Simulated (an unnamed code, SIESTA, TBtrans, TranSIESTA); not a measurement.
## Transport through 5 layers of Al in Li(110), on the host's in-plane sites

Which level of theory is enough for the transmission of 5 layers of Al in Li(110), on the host's in-plane sites? The current runs along the third cell vector; the first and last atoms are layers of the leads.

Method: PBE, numerical atomic orbitals (DZP), PseudoDojo norm-conserving files converted to PSML; other levels are named step by step, in the first sound run; inputs show where later runs differ, in SIESTA 5.4.2, TranSIESTA 5.4.2, TBtrans 5.4.2 and the unnamed code.

## (1) Starting point

The cell holds 18 atoms: 13 Li and 5 Al. Its edges and angles: a = 3.440 Å, b = 2.979 Å, c = 41.472 Å, α = 90.0°, β = 90.0°, γ = 54.7°. Regions: left electrode layer, 4 atoms (4 Li); scattering region, 10 atoms (5 Li and 5 Al); right electrode layer, 4 atoms (4 Li). The structure's axis is c.

As a file:

```xyz
18
Lattice="3.4400 0.0000 0.0000 1.7200 2.4324 0.0000 0.0000 0.0000 41.4722" Properties=species:S:1:pos:R:3 pbc="T T T"
Li    0.0000    0.0000    1.2162
Li    1.7200    0.0000    3.6487
Li    0.0000    0.0000    6.0811
Li    1.7200    0.0000    8.5136
Li    0.0000    0.0000   10.9460
Li    1.7200    0.0000   13.3785
Al    0.0000    0.0000   15.5797
Al    1.7200    0.0000   17.5498
Al    0.0000    0.0000   19.5199
Al    1.7200    0.0000   21.4899
Al    0.0000    0.0000   23.4600
Li    1.7200    0.0000   25.6613
Li    0.0000    0.0000   28.0937
Li    1.7200    0.0000   30.5262
Li    0.0000    0.0000   32.9586
Li    1.7200    0.0000   35.3911
Li    0.0000    0.0000   37.8235
Li    1.7200    0.0000   40.2560
```

## (2) Bulk run of the lead

First the electrode alone: a periodic run of one principal layer, saved for the self-energies. Its Fermi level is the reference for all that follows.

The input, ELEC.fdf:

```
SystemLabel ELEC
NumberOfAtoms 4
NumberOfSpecies 2
%block ChemicalSpeciesLabel
  1 3 Li
  2 13 Al
%endblock ChemicalSpeciesLabel
LatticeConstant 1.0 Ang
%block LatticeVectors
  3.440000 0.000000 0.000000
  1.720000 2.432447 0.000000
  0.000000 0.000000 9.729789
%endblock LatticeVectors
AtomicCoordinatesFormat Ang
%block AtomicCoordinatesAndAtomicSpecies
  0.000000 0.000000 1.216224 1
  1.720000 0.000000 3.648671 1
  0.000000 0.000000 6.081118 1
  1.720000 0.000000 8.513566 1
%endblock AtomicCoordinatesAndAtomicSpecies
XC.Functional GGA
XC.Authors PBE
PAO.BasisSize DZP
PAO.EnergyShift 0.01 Ry
PAO.SplitNorm 0.15
Mesh.Cutoff 300 Ry
ElectronicTemperature 300 K
Spin non-polarized
MaxSCFIterations 200
SCF.MustConverge true
SCF.DM.Tolerance 0.0001
SCF.H.Tolerance 0.001 eV
SCF.Mixer.Method Pulay
SCF.Mixer.Weight 0.05
SCF.Mixer.History 10
WriteMullikenPop 1
PAO.Polarization.NonPerturbative true
%block kgrid.MonkhorstPack
  8 0 0 0.0
  0 10 0 0.0
  0 0 10 0.0
%endblock kgrid.MonkhorstPack
Diag.ParallelOverK true
TS.HS.Save true
TS.DE.Save true
```

The run is started by

```sh
> OMP_NUM_THREADS=1 mpirun -n 4 siesta ELEC.fdf > dzp.lead.out
```

What it wrote:

```text
[set-up: chosen lines alone; mixer, timer, moment and ruler lines and repeats of a warning are left out throughout]
                           *  WELCOME TO SIESTA  *
reinit: Reading from file ELEC.fdf
reinit: System Label: ELEC
Semicore shell(s) with  2 electrons included in the valence for Li
%block PAO.Basis                 # Define Basis set
# WARNING: This information might be incomplete!
Li                    3                    # Species label, number of l-shells
 n=1   0   1                         # n, l, Nzeta
   2.447
   1.000
 n=2   0   2                         # n, l, Nzeta
   8.986      6.783
   1.000      1.000
 n=2   1   1                         # n, l, Nzeta
   8.986
   1.000
Al                    3                    # Species label, number of l-shells
 n=3   0   2                         # n, l, Nzeta
   6.130      4.449
   1.000      1.000
 n=3   1   2                         # n, l, Nzeta
   7.969      5.883
   1.000      1.000
 n=3   2   1                         # n, l, Nzeta
   7.969
   1.000
%endblock PAO.Basis
siesta: System type = bulk
initatomlists: Number of atoms, orbitals, and projectors:      4    24    32
redata: Spin configuration                          = none
redata: Mesh Cutoff                                 =   300.0000 Ry
redata: Max. number of SCF Iter                     =      200
Total number of electrons:    12.000000
siesta: k-grid: Number of k-points = 449
Attempting to read DM from file... Failed...
InitMesh: MESH = 30 x 30 x 108 = 97200
InitMesh: Mesh cutoff (required, used) =   300.000   315.296 Ry
[...]
iscf     Eharris(eV)        E_KS(eV)     FreeEng(eV)     dDmax    Ef(eV) dHmax(eV)
   scf:    1     -775.497013     -783.423222     -783.427698  0.743181 -6.049094  0.388441
   scf:    2     -783.423379     -783.423300     -783.427775  0.000385 -6.049875  0.367870
   scf:    3     -783.424665     -783.424002     -783.428441  0.006982 -6.063869  0.000390
   scf:    4     -783.424002     -783.424002     -783.428441  0.000119 -6.064103  0.001370
   scf:    5     -783.424002     -783.424002     -783.428441  0.000084 -6.064112  0.002562
   scf:    6     -783.424002     -783.424002     -783.428441  0.000045 -6.064153  0.000217
SCF Convergence by DM+H criterion
max |DM_out - DM_in|         :     0.0000447953
max |H_out - H_in|      (eV) :     0.0002167214
SCF cycle converged after 6 iterations
[...]
siesta: E_KS(eV) =             -783.4240
[...]
Max    0.000001    constrained
[...]
siesta: Final energy (eV):
siesta:  Band Struct. =    -450.786847
siesta:       Kinetic =     568.481640
siesta:       Hartree =     195.380413
siesta:         Edftu =       0.000000
siesta:       Eso     =       0.000000
siesta:    Ext. field =       0.000000
siesta:         Exch. =    -171.629953
siesta:         Corr. =     -10.054896
siesta:     Bulk bias =       0.000000
siesta:   Exch.-corr. =    -181.684849
siesta:  Ion-electron =   -1176.447125
siesta:       Ion-ion =    -189.154082
siesta:       Ekinion =       0.000000
siesta: D3 dispersion =       0.000000
siesta:         Total =    -783.424002
siesta:         Fermi =      -6.064153
[...]
WARNING: BASIS_ENTHALPY and BASIS_HARRIS_ENTHALPY files are deprecated. They will be removed in future releases.
[...]
Mulliken Atomic Populations:
Atom #   charge [q] valence [e]  Species
     1     0.000000    3.000000  Li
     2    -0.000000    3.000000  Li
     3    -0.000000    3.000000  Li
     4     0.000000    3.000000  Li
--------------------
 Total    -0.000000
[...]
Job completed
Job completed
```

The job ended after 4.4 s (4 MPI ranks of Arm Neoverse V1, shared host; peak memory 0.71 GiB).

Numbers from this step:

| Quantity | Value |
| --- | --- |
| free energy | -783.4284 eV |
| Fermi energy | -6.064 eV |
| orbitals | 24 |
| largest coupling past the next principal layer | 0 eV |

SIESTA lists orbital radii in bohr. The longest on the lead's atoms, 8.99 bohr, is 4.76 Å, so two such orbitals overlap up to 9.51 Å; the nearest atoms of layers two apart are 12.28 Å apart. The projectors of the pseudopotentials let the Hamiltonian reach a little farther than the overlap.

The open system couples each principal layer to its neighbours alone. The stored Hamiltonian has no element past the next layer.

## (3) Self-consistent junction, 0 V, case PBE, DZP

This step: PBE, numerical atomic orbitals (DZP), PseudoDojo norm-conserving files converted to PSML; open system by non-equilibrium Green functions (TranSIESTA 5.4.2).

Now the junction itself. A periodic cycle gives a start, then the density is found from Green functions with open boundaries, summed on a complex contour that starts below the deepest valence shell.

The input, DEV.fdf:

```
SystemLabel DEV
NumberOfAtoms 18
NumberOfSpecies 2
%block ChemicalSpeciesLabel
  1 3 Li
  2 13 Al
%endblock ChemicalSpeciesLabel
LatticeConstant 1.0 Ang
%block LatticeVectors
  3.440000 0.000000 0.000000
  1.720000 2.432447 0.000000
  0.000000 0.000000 41.472178
%endblock LatticeVectors
AtomicCoordinatesFormat Ang
%block AtomicCoordinatesAndAtomicSpecies
  0.000000 0.000000 1.216224 1
  1.720000 0.000000 3.648671 1
  0.000000 0.000000 6.081118 1
  1.720000 0.000000 8.513566 1
  0.000000 0.000000 10.946013 1
  1.720000 0.000000 13.378460 1
  0.000000 0.000000 15.579720 2
  1.720000 0.000000 17.549793 2
  0.000000 0.000000 19.519865 2
  1.720000 0.000000 21.489938 2
  0.000000 0.000000 23.460010 2
  1.720000 0.000000 25.661270 1
  0.000000 0.000000 28.093718 1
  1.720000 0.000000 30.526165 1
  0.000000 0.000000 32.958612 1
  1.720000 0.000000 35.391060 1
  0.000000 0.000000 37.823507 1
  1.720000 0.000000 40.255954 1
%endblock AtomicCoordinatesAndAtomicSpecies
XC.Functional GGA
XC.Authors PBE
PAO.BasisSize DZP
PAO.EnergyShift 0.01 Ry
PAO.SplitNorm 0.15
Mesh.Cutoff 300 Ry
ElectronicTemperature 300 K
Spin non-polarized
MaxSCFIterations 200
SCF.MustConverge true
SCF.DM.Tolerance 0.002
SCF.H.Tolerance 0.03 eV
TS.SCF.DM.Tolerance 0.0001
TS.SCF.H.Tolerance 2.205e-04 Ry
SCF.Mixer.Method Pulay
SCF.Mixer.Weight 0.05
SCF.Mixer.History 10
WriteMullikenPop 1
PAO.Polarization.NonPerturbative true
%block kgrid.MonkhorstPack
  8 0 0 0.0
  0 10 0 0.0
  0 0 2 0.0
%endblock kgrid.MonkhorstPack
%block TS.Elecs
  Left
  Right
%endblock TS.Elecs
%block TS.Elec.Left
  HS ELEC.TSHS
  DM-init bulk
  chemical-potential Left
  semi-inf-direction -A3
  electrode-position 1
  bulk true
  Eta 0.0001 eV
  Out-of-core true
  tbt.Out-of-core false
%endblock TS.Elec.Left
%block TS.Elec.Right
  HS ELEC.TSHS
  DM-init bulk
  chemical-potential Right
  semi-inf-direction +A3
  electrode-position end -1
  bulk true
  Eta 0.0001 eV
  Out-of-core true
  tbt.Out-of-core false
%endblock TS.Elec.Right
%block TS.ChemPots
  Left
  Right
%endblock TS.ChemPots
%block TS.ChemPot.Left
  mu V/2
  contour.eq
    begin
      C-Left
      T-Left
    end
%endblock TS.ChemPot.Left
%block TS.Contour.C-Left
  part circle
  from -70.0 eV + V/2 to -10 kT + V/2
  points 40
  method g-legendre
%endblock TS.Contour.C-Left
%block TS.Contour.T-Left
  part tail
  from prev to inf
  points 10
  method g-fermi
%endblock TS.Contour.T-Left
%block TS.ChemPot.Right
  mu -V/2
  contour.eq
    begin
      C-Right
      T-Right
    end
%endblock TS.ChemPot.Right
%block TS.Contour.C-Right
  part circle
  from -70.0 eV - V/2 to -10 kT - V/2
  points 40
  method g-legendre
%endblock TS.Contour.C-Right
%block TS.Contour.T-Right
  part tail
  from prev to inf
  points 10
  method g-fermi
%endblock TS.Contour.T-Right
TS.Elecs.Neglect.Principal true
TS.Contours.Eq.Pole 2.5 eV
%block TS.Contours.nEq
  neq
%endblock TS.Contours.nEq
%block TS.Contour.nEq.neq
  part line
  from -|V|/2 - 5 kT to |V|/2 + 5 kT
  delta 0.02 eV
  method mid-rule
%endblock TS.Contour.nEq.neq
Diag.ParallelOverK true
SaveElectrostaticPotential true
DM.UseSaveDM true
SolutionMethod transiesta
TS.Voltage 0 eV
TS.SCF.dQ.Converge false
TS.Contours.nEq.Eta 0.005 eV
```

The run is started by

```sh
> OMP_NUM_THREADS=1 mpirun -n 4 siesta DEV.fdf > dzp.scf0.out
```

What it wrote:

```text
[set-up: chosen lines alone; mixer, timer, moment and ruler lines and repeats of a warning are left out throughout]
                           *  WELCOME TO SIESTA  *
reinit: Reading from file DEV.fdf
reinit: System Label: DEV
Semicore shell(s) with  2 electrons included in the valence for Li
# WARNING: This information might be incomplete!
siesta: System type = bulk
initatomlists: Number of atoms, orbitals, and projectors:     18   143   194
redata: Spin configuration                          = none
redata: Mesh Cutoff                                 =   300.0000 Ry
redata: Max. number of SCF Iter                     =      200
Total number of electrons:    54.000000
siesta: k-grid: Number of k-points = 93
Electrode: Left has very few k-points in the semi-infinite direction, at least 20 is recommended.
ts: Voltage                                         =    0.0000 Volts
ts: Electronic temperature                          =  300.000000 K
ts: Solution method                                 =    BTD
ts:           >> Electrodes <<
ts: >> Left
ts:   Semi-infinite direction for electrode         = negative wrt. E3
ts:   Chemical shift                                =    0.000000 eV
ts:   Electronic temperature                        =  300.000000 K
ts:   Bulk H, S in electrode region                 =    T
ts: >> Right
ts:   Semi-infinite direction for electrode         = positive wrt. E3
ts:   Chemical shift                                =    0.000000 eV
ts:   Electronic temperature                        =  300.000000 K
ts:   Bulk H, S in electrode region                 =    T
ts:            >> Residual contour <<
ts:    Number of poles                              =   16
ts:          >> Equilibrium contour <<
 Left principal cell is perfect!
 Right principal cell is perfect!
Attempting to read DM, EDM from TSDE file... Failed...
Attempting to read DM from file... Failed...
transiesta: Initialization run using siesta
InitMesh: MESH = 30 x 30 x 450 = 405000
InitMesh: Mesh cutoff (required, used) =   300.000   315.296 Ry
[...]
iscf     Eharris(eV)        E_KS(eV)     FreeEng(eV)     dDmax    Ef(eV) dHmax(eV)
   scf:    1    -2353.971534    -2704.853337    -2704.875576  1.310369 -5.722263227.251209
   scf:    2    11218.222359     1322.712109     1322.705218  0.882470-11.642410**********
   scf:    3    -3477.046054    -2832.335055    -2832.354832  0.646862 -6.218463 99.063696
   scf:    4    -2799.227219    -2849.760892    -2849.777732  0.086853 -5.822423 58.982964
   scf:    5    -2860.271587    -2855.660015    -2855.677882  0.007121 -5.912704 38.049903
   scf:    6    -2832.772332    -2854.059160    -2854.077658  0.033744 -6.213350 45.710471
   scf:    7    -2861.683396    -2859.574468    -2859.594180  0.028757 -6.092905 10.870099
   scf:    8    -2859.884222    -2859.746096    -2859.765792  0.001900 -6.080958  7.434711
   scf:    9    -2855.965792    -2858.865112    -2858.883577  0.012974 -5.980554 19.654095
   scf:   10    -2856.788779    -2859.363486    -2859.383089  0.014281 -6.095291 14.370366
   scf:   11    -2859.905492    -2859.664748    -2859.684408  0.006747 -6.088896  9.691325
   scf:   12    -2859.954991    -2859.917119    -2859.936572  0.007939 -6.064947  0.659416
   scf:   13    -2859.794252    -2859.883772    -2859.903274  0.020895 -6.072107  2.892487
   scf:   14    -2859.908725    -2859.896995    -2859.916481  0.000434 -6.075708  2.344162
   scf:   15    -2859.903044    -2859.919574    -2859.939038  0.002433 -6.087864  0.944622
   scf:   16    -2859.921334    -2859.922007    -2859.941433  0.001926 -6.084939  0.196833
   scf:   17    -2859.922231    -2859.922140    -2859.941569  0.001698 -6.087650  0.096819
   scf:   18    -2859.922224    -2859.922187    -2859.941611  0.001267 -6.089721  0.093009
   scf:   19    -2859.922206    -2859.922211    -2859.941619  0.001516 -6.091990  0.105901
   scf:   20    -2859.922247    -2859.922244    -2859.941655  0.000180 -6.092458  0.014013
SCF Convergence by DM+H criterion
max |DM_out - DM_in|         :     0.0001795674
max |H_out - H_in|      (eV) :     0.0140132883
SCF cycle converged after 20 iterations
[...]
*  WELCOME TO TRANSIESTA  *
[...]
transiesta: Initializing bulk DM in electrodes.
[...]
transiesta: Charge distribution, target =     54.00000
Total charge                  [Q]  :     53.99577
Device                        [D]  :     29.54338
Left                          [E1] :    11.53687
Left                 / device [C1] :     0.45332
Right                         [E2] :    11.53687
Right                / device [C2] :     0.46220
Other                         [O]  :      0.46313
Excess charge                [dQ]  : -4.22500E-03
ts-q:         D        E1        C1        E2        C2         dQ
ts-q:    29.543    11.537     0.439    11.537     0.468 -0.134E-01
[...]
iscf     Eharris(eV)        E_KS(eV)     FreeEng(eV)     dDmax    Ef(eV) dHmax(eV)
ts-scf:    1    -2981.939684    -2982.168310    -2982.168310  0.035764 -6.092458  2.971181
ts-q:    50.537    11.537     0.485    11.537   -42.599 -0.220E+02
[... further lines left out ...]
ts-q:    29.565    11.537     0.454    11.537     0.466  0.219E-01
ts-scf:   11    -2982.496208    -2982.486743    -2982.486743  0.000885 -6.092458  1.459880
ts-q:    29.560    11.537     0.454    11.537     0.465  0.159E-01
ts-scf:   12    -2982.363154    -2982.426093    -2982.426093  0.002471 -6.092458  1.133019
ts-q:    29.556    11.537     0.456    11.537     0.462  0.110E-01
ts-scf:   13    -2982.327571    -2982.383170    -2982.383170  0.008598 -6.092458  0.403599
ts-q:    29.554    11.537     0.457    11.537     0.462  0.897E-02
ts-scf:   14    -2982.377535    -2982.380905    -2982.380905  0.001193 -6.092458  0.504588
ts-q:    29.547    11.537     0.454    11.537     0.461 -0.701E-03
ts-scf:   15    -2982.198501    -2982.292129    -2982.292129  0.004206 -6.092458  0.053963
ts-q:    29.547    11.537     0.454    11.537     0.461 -0.385E-03
ts-scf:   16    -2982.294345    -2982.293187    -2982.293187  0.000174 -6.092458  0.025651
ts-q:    29.548    11.537     0.454    11.537     0.461 -0.814E-03
ts-scf:   17    -2982.248002    -2982.270673    -2982.270673  0.001097 -6.092458  0.037576
ts-q:    29.548    11.537     0.454    11.537     0.461 -0.435E-03
ts-scf:   18    -2982.266510    -2982.268529    -2982.268529  0.000356 -6.092458  0.003839
ts-q:    29.548    11.537     0.454    11.537     0.461 -0.486E-03
ts-scf:   19    -2982.251067    -2982.259808    -2982.259808  0.000380 -6.092458  0.008877
ts-q:    29.548    11.537     0.454    11.537     0.461 -0.291E-03
ts-scf:   20    -2982.253282    -2982.256511    -2982.256511  0.000198 -6.092458  0.002030
ts-q:    29.548    11.537     0.454    11.537     0.461 -0.377E-03
ts-scf:   21    -2982.258451    -2982.257496    -2982.257496  0.000109 -6.092458  0.005771
ts-q:    29.548    11.537     0.454    11.537     0.461 -0.278E-03
ts-scf:   22    -2982.262376    -2982.259918    -2982.259918  0.000089 -6.092458  0.001196
SCF Convergence by DM+H criterion
max |DM_out - DM_in|         :     0.0000886032
max |H_out - H_in|      (eV) :     0.0011957688
     Q(TS) - Q(dev)          :    -0.0002777221
SCF cycle converged after 22 iterations
[...]
siesta: E_KS(eV) =            -2859.9790
[...]
Max    0.872690    constrained
[...]
Max    0.872690    constrained
[...]
transiesta: Charge distribution, target =     54.00000
Total charge                  [Q]  :     53.99972
Device                        [D]  :     29.54831
Left                          [E1] :    11.53687
Left                 / device [C1] :     0.45355
Right                         [E2] :    11.53687
Right                / device [C2] :     0.46100
Other                         [O]  :      0.46313
Excess charge                [dQ]  : -2.77722E-04
[...]
siesta: Final energy (eV):
siesta:  Band Struct. =   -1622.892703
siesta:       Kinetic =    1958.372067
siesta:       Hartree =     776.117580
siesta:         Edftu =       0.000000
siesta:       Eso     =       0.000000
siesta:    Ext. field =       0.000000
siesta:         Exch. =    -682.887275
siesta:         Corr. =     -53.911746
siesta:     Bulk bias =       0.000000
siesta:   Exch.-corr. =    -736.799021
siesta:  Ion-electron =   -4228.275193
siesta:       Ion-ion =    -629.394474
siesta:       Ekinion =       0.000000
siesta: D3 dispersion =       0.000000
siesta:         Total =   -2859.979042
ts:         E-dN  =       0.000000
ts:     Band Stru =    -722.538683
ts:       Kinetic =     822.249017
ts:      Ion-elec =   -3214.433020
ts:         Total =   -2982.259918
siesta:         Fermi =      -6.092458
siesta: Atomic forces (eV/Ang):
siesta:      1   -0.000000   -0.000000    0.001094
siesta:      2    0.000000    0.000000    0.004054
siesta:      3   -0.000000   -0.000000   -0.001509
siesta:      4    0.000000    0.000000   -0.034265
siesta:      5    0.000000    0.000000    0.005272
siesta:      6   -0.000000    0.000000    0.081051
siesta:      7    0.000000   -0.000000   -0.872628
siesta:      8    0.000000   -0.000000    0.019869
siesta:      9    0.000000    0.000000    0.000976
siesta:     10    0.000000   -0.000000   -0.019037
siesta:     11    0.000000   -0.000000    0.872690
siesta:     12   -0.000000    0.000000   -0.080853
siesta:     13    0.000000   -0.000000    0.020609
siesta:     14    0.000000    0.000000    0.018902
siesta:     15    0.000000    0.000000   -0.011676
siesta:     16   -0.000000   -0.000000   -0.005690
siesta:     17   -0.000000    0.000000    0.003061
siesta:     18   -0.000000    0.000000    0.000418
siesta: ----------------------------------------
siesta:    Tot    0.000000    0.000000    0.002338
[...]
WARNING: BASIS_ENTHALPY and BASIS_HARRIS_ENTHALPY files are deprecated. They will be removed in future releases.
[...]
Mulliken Atomic Populations:
Atom #   charge [q] valence [e]  Species
     1     0.000000    3.000000  Li
     2    -0.000056    3.000056  Li
     3     0.000042    2.999958  Li
     4     0.004806    2.995194  Li
     5     0.024804    2.975196  Li
     6    -0.153123    3.153123  Li
     7    -0.067433    3.067433  Al
     8     0.149393    2.850607  Al
     9     0.083487    2.916513  Al
    10     0.149502    2.850498  Al
    11    -0.067328    3.067328  Al
    12    -0.151529    3.151529  Li
    13     0.025158    2.974842  Li
    14     0.001489    2.998511  Li
    15     0.002194    2.997806  Li
    16    -0.001151    3.001151  Li
    17     0.000024    2.999976  Li
    18     0.000000    3.000000  Li
--------------------
 Total     0.000278
[...]
Job completed
Job completed
```

Elapsed: 99 s, on 4 MPI ranks; peak memory 1 GiB.

Numbers from this step:

```yaml
orbitals: 143
excess_charge_of_the_open_region: -2.78e-4 e
```

The open region is not held to a fixed charge; it ends 2.8e-4 electron under neutrality, which is small.

[end of part 1 of 4]

[Logs are printed without paths, hosts, clocks, repeated set-up lines and the standing remarks that a program may print on its own settings, such as how far it seeks lower states.]

[Hosts, paths, dates, database ids (printed as entryN), source tags and the programs' standing remarks are cut or masked in the printed files.]

[The hand estimate by Mott's formula is printed only where it lies within 25 % of the full integral.]
